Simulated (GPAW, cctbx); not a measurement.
## Bonding in TiBiRu4 as X-rays see it

Aim: compute the bonding part of the density of TiBiRu4, find which reflections carry it, and see how it biases an ordinary refinement.

The cell comes from substitution in a known structure type and wasn't matched to any measured phase. All numbers below are calculated.

### 1. Relax the structure

The density hangs on the geometry, so cell and atoms are relaxed first, with the symmetry held. The cutoff is set higher than for the density because stress converges slowly with plane waves.

Settings: GPAW 26.7.0, PBE, 570 eV, 5×4×4 k-points (along the axes of the calculation cell), Fermi–Dirac width 0.1 eV, BFGS to 0.03 eV/Å.

```text
cell
1.0
     0.000000000    0.000000000    4.197000000
    -5.074000000    0.000000000    0.000000000
     2.537000000   -4.546000000    0.000000000
Bi Ru Ti
1 4 1
Direct
0.000000000 0.000000000 0.000000000
0.500000000 0.500000000 0.500000000
0.500000000 0.000000000 0.500000000
0.000000000 0.327100000 0.654200000
0.000000000 0.672900000 0.345800000
0.500000000 0.500000000 0.000000000
```

```console
$ OMP_NUM_THREADS=1 mpirun -n 4 gpaw python run.py > gpaw.log
```

```text
BFGS:    0      -46.584278        2.961770
BFGS:    1      -46.733967        2.591041
BFGS:    2      -47.091201        1.411682
BFGS:    3      -47.234307        0.721727
...
BFGS:   19      -47.489518        0.154153
BFGS:   20      -47.492481        0.068770
BFGS:   21      -47.493372        0.006813
cell  4.6555 4.8348 5.1544  117.97 90.00 90.00
volume 102.466 A^3, largest force 0.001 eV/A, largest stress 0.06 GPa
```

The cell moved far, while the k-mesh and basis were chosen for the start, so the final shape may be somewhat biased.

After 21 steps the volume has changed by +5.8 % and the energy by -0.909 eV; the largest stress left is 0.06 GPa. It took 5.2 min on 4 cores of Intel(R) Xeon(R) 6975P-C (Granite Rapids) (shared host), peak memory 1.5 GiB.

Relaxed structure: Cmmm (no. 65), a = 4.8348 Å, b = 9.1048 Å, c = 4.6555 Å, α = 90.00°, β = 90.00°, γ = 90.00°.

| atom | mult. | x | y | z |
| --- | --- | --- | --- | --- |
| Bi1 | 2 | 0 | 0 | 0 |
| Ru1 | 4 | 1/4 | 1/4 | 1/2 |
| Ru2 | 4 | 1/2 | 0.1609 | 0 |
| Ti1 | 2 | 1/2 | 0 | 1/2 |

### 2. Density and charge transfer

X-rays see the whole electron density, so the PAW density is rebuilt with its core regions. Subtracting spherical free atoms from the same code cancels the cores and leaves the deformation density Δρ, the part due to bonding.

Settings: PBE, 450 eV, 5×6×6 k-points (along the axes of the calculation cell), Fermi–Dirac width 0.1 eV; primitive cell of 6 atoms.

```console
$ OMP_NUM_THREADS=1 mpirun -n 4 gpaw python run.py > gpaw.log
```

```text
|iter:   1|       0s |  -50.497902 | +0.26 |       |
|iter:   2|       2s |  -49.190563 | -1.53 | -1.08 |
|iter:   3|       4s |  -48.168497 | -1.93 | -1.23 |
...
|iter:  10|      16s |  -47.138358c| -5.67 | -3.88 |
|iter:  11|      17s |  -47.138366c| -6.16 | -4.39c|
|iter:  12|      19s |  -47.138364c| -7.58c| -4.96c|
```

```text
gpts.py:43: UserWarning: Initial realspace grid (24,24,27) inconsistent with symmetries.
gpts.py:43: UserWarning: Initial realspace grid (24,24,27) inconsistent with symmetries.
gpts.py:43: UserWarning: Initial realspace grid (24,24,27) inconsistent with symmetries.
gpts.py:70: UserWarning: Using symmetrized grid: (24,27,27).
gpts.py:70: UserWarning: Using symmetrized grid: (24,27,27).
gpts.py:70: UserWarning: Using symmetrized grid: (24,27,27).
gpts.py:43: UserWarning: Initial realspace grid (24,24,27) inconsistent with symmetries.
gpts.py:70: UserWarning: Using symmetrized grid: (24,27,27).
grid (48, 54, 54)  electrons 281.000  moved by bonding 1.709 e
deformation density beyond 0.5 A of the nuclei: max 0.093, min -0.333 e/A^3
atom        x       y       z   Voronoi charge  moment
Bi1    0.0000  0.0000  0.0000      0.310       0.00
Ru2    0.5000  0.5000  0.5000     -0.060       0.00
Ru3    0.5000  0.0000  0.5000     -0.060       0.00
Ru4    0.0000  0.3391  0.6782     -0.063       0.00
Ru5    0.0000  0.6609  0.3218     -0.063       0.00
Ti6    0.5000  0.5000  0.0000     -0.063       0.00
mean inner potential of superposed free atoms 27.753 V
total magnetic moment 0.000 muB
```

Deformation density in a plane through the shortest contact of the Ru atom at the origin, in 0.01 e/Å³ (clipped at ±99); x from -1.6 to 4.0 Å, y from 2.4 down to -2.4 Å:

```text
 -1  -1  -1  -1  -3  -5   0   .   .   0  -5  -3  -1  -1  -1  -1
 -1   0  -1  -1  -2  -3   2   .   .   2  -3  -2  -1  -1   0  -1
  0   0   0   0   1   2   3  -2  -2   3   2   1   0   0   0   0
  1   2   1   1   3   7   6   5   5   6   7   3   1   1   2   1
  0   4   1  -5   2   7   4   8   8   4   7   2  -5   0   4   0
 -1   7   0 -19   .  -8  -8   6   6  -8  -9   . -19   0   7  -1
  0   9   1 -13   .   .  -9   6   6  -9   .   . -13   1   9   0
  0   9   1 -16   . -23  -8   5   5  -8 -23   . -16   1   9   0
  6   9   6   5   7  -3  -3   3   3  -3  -3   7   5   7   9   6
  6   5   6   7   6   2   1   2   2   1   2   6   7   6   5   6
  2  -4   1   3   2   1   0   0   0   0   1   2   3   1  -4   2
  9   .  10  -2  -3  -2  -1  -1  -1  -1  -2  -3  -3  10   .   9
  .   .   .  -5  -4  -2  -1  -1  -1  -1  -2  -4  -4   .   .   .
```

Atoms in or within 0.15 Å of the plane: Ru (0.0, 0.0), Ru (2.4, 0.0), Ti (1.2, 2.3), Ti (-1.2, -2.3), Ti (3.6, -2.3) Å. Dots mark points within about 0.45 Å of a nucleus; large values next to them are atomic features.

Ti gains most (-0.06 e) and Bi loses most (+0.31 e), in averages over each element's sites, which isn't the order of electronegativity: valence and coordination count too, and Voronoi cells cut space at the midplane whatever the atoms' sizes. Along the shortest contact from the Ru atom at the map's origin, Ru–Ru at 2.42 Å, Δρ is +0.09 e/Å³ at the midpoint: a bond charge, the mark of covalency. At the midpoints of other shortest contacts it is +0.07 (Ru–Ti, 2.58 Å), +0.02 (Bi–Ru, 2.83 Å) and -0.01 (Bi–Ti, 3.36 Å) e/Å³. Point values carry grid noise of about 0.01 e/Å³. The run needed 12 iterations, 29 s.

### 3. Structure factors

The Fourier components of Δρ, added to those of the free atoms, give the static X-ray structure factors; the Mott–Bethe relation turns them into the Fourier components V of the potential that fast electrons feel.

```text
static structure factors of the conventional cell: F in electrons, V (Mott-Bethe) in volts
   h  k  l      d  |F| table  |F| free   |F| DFT   change   |V| free  |V| DFT  change %
   0  0  1  4.6555   117.455   117.290   116.978   -0.312     2.283    2.434      6.6
   0  2  0  4.5524    37.716    37.681    37.958    0.277     2.351    2.223     -5.5
   1  1  0  4.2701    32.001    31.903    31.154   -0.749     1.369    1.064    -22.3
   0  2  1  3.2549   198.241   198.105   198.025   -0.080     5.483    5.502      0.3
   1  1  1  3.1469   102.385   102.351   102.448    0.097     3.144    3.122     -0.7
   1  3  0  2.5705   249.641   249.478   249.111   -0.368     7.017    7.072      0.8
   2  0  0  2.4174   170.972   170.810   170.813    0.003     5.122    5.122     -0.0
   0  0  2  2.3277   443.252   442.727   441.178   -1.548    14.454   14.642      1.3
   0  4  0  2.2762   219.835   219.617   218.465   -1.153     6.643    6.777      2.0
   1  3  1  2.2502   302.162   301.844   300.746   -1.098     9.414    9.538      1.3
   2  0  1  2.1454   371.008   370.769   369.253   -1.517    10.627   10.783      1.5
   2  2  0  2.1351   239.824   239.608   239.164   -0.444     7.100    7.145      0.6
   0  2  2  2.0725    25.087    25.026    24.218   -0.808     1.703    1.781      4.6
   0  4  1  2.0449   107.664   107.415   105.645   -1.770     5.204    5.369      3.2
```

The largest X-ray change is -1.77 e on 041, 1.6 % of |F|. For electrons V goes as (Z − F)/g², so a change of F counts against Z − F, which is small at low angle and wherever the atoms' terms cancel: |V| of 110 moves by -22.3 % (1.37 to 1.06 V) against -2.3 % in |F|. The last three rows still change by up to 1.77 e; the table stops while the angles are still low. The tabulated Hartree–Fock atoms differ from the free DFT atoms by up to 0.53 e, so the choice of reference atom matters too.

### 4. Which functional?

The same geometry is run with other functionals, to see whether the bonding signal is larger than the spread between approximations. Free atoms are LDA for LDA and PBE otherwise. Any other changed setting is in the row's label.

| run | ΔF 002 (e) | ΔF 201 (e) | ΔF 040 (e) | q(Ti) (e) | moved (e) | time |
| --- | --- | --- | --- | --- | --- | --- |
| PBE | -1.548 | -1.517 | -1.153 | -0.063 | 1.709 | 29 s |
| LDA | -1.507 | -1.524 | -1.120 | -0.059 | 1.667 | 28 s |
| RPBE | -1.516 | -1.481 | -1.155 | -0.054 | 1.700 | 28 s |

At the base's settings ΔF(002) spans -1.548 to -1.507 e, a spread of 3 % of the PBE value; over the three listed reflections the spread is at most 3 %, so sign and size hold across the functionals. Times are from shared hosts.

### 5. Refining ordinary atoms against data with bonding

Routine crystallography fits spherical atoms. To see the bias, intensities are simulated from tabulated atoms plus the DFT change ΔF, so that bonding alone can misfit (6736 reflections of the full sphere, merged to the counts below, to 0.4 Å, 1.5 % proportional noise plus counting noise, assumed isotropic U as listed, Δρ smeared by the mean U) and refined with cctbx over different ranges.

| range | data | R1 | GooF | U Bi1 (true 0.0059) | U Ru1 (true 0.0076) | U Ru2 (true 0.0076) | U Ti1 (true 0.0098) | largest shift (Å) | Δρ max, min (e/Å³) |
| --- | --- | --- | --- | --- | --- | --- | --- | --- | --- |
| all data | 982 | 0.0064 | 0.98 | 0.0059 | 0.0076 | 0.0076 | 0.0098 | 0.0000 | 0.91, -0.83 |
| low resolution, d > 0.84 | 124 | 0.0046 | 1.05 | 0.0058 | 0.0075 | 0.0076 | 0.0097 | 0.0002 | 0.40, -0.26 |
| high order, d < 0.75 | 815 | 0.0073 | 0.97 | 0.0059 | 0.0076 | 0.0076 | 0.0098 | 0.0001 | 0.79, -0.68 |
| occupancies free, d > 0.7 | 203 | 0.0047 | 1.03 | 0.0059 | 0.0075 | 0.0075 | 0.0098 | 0.0003 | 0.52, -0.32 |

With all data GooF is 0.98, so at this noise the bonding hardly shows; the top residual peak lies 1.25 Å from Ru and 1.25 Å from Ru, between them. No U is off by more than 3 s.u. at low resolution. With Bi1 held at 1 and the scale free, the other occupancies refine to Ru1 0.999(0.001), Ru2 0.998(0.002) and Ti1 1.001(0.004), within three s.u. of full.

### 6. Answer

Bonding moves 1.71 e in the primitive cell of TiBiRu4 and changes the structure factors of the conventional cell in the table above by at most 1.77 e (041, 1.6 %), and among reflections above 2 % of the strongest by up to 3.2 % (022). The shortest bond, Ru–Ru, has Δρ = +0.09 e/Å³ at its midpoint, a covalent bond charge. At the base's settings ΔF(002) spans -1.548 to -1.507 e, a spread of 3 % of the PBE value; over the three listed reflections the spread is at most 3 %, so sign and size hold across the functionals. With all data GooF is 0.98, so at this noise the bonding hardly shows. Limits: static density, frozen cores, no spin–orbit coupling.

[Outputs are excerpts: Python notices, other lines and further rows are left out; steps that failed or that the build refused (PBEsol, TPSS) are not shown.]

[Logs are printed without paths, hosts, clocks, repeated set-up lines and the standing remarks that a program may print on its own settings, such as how far it seeks lower states.]
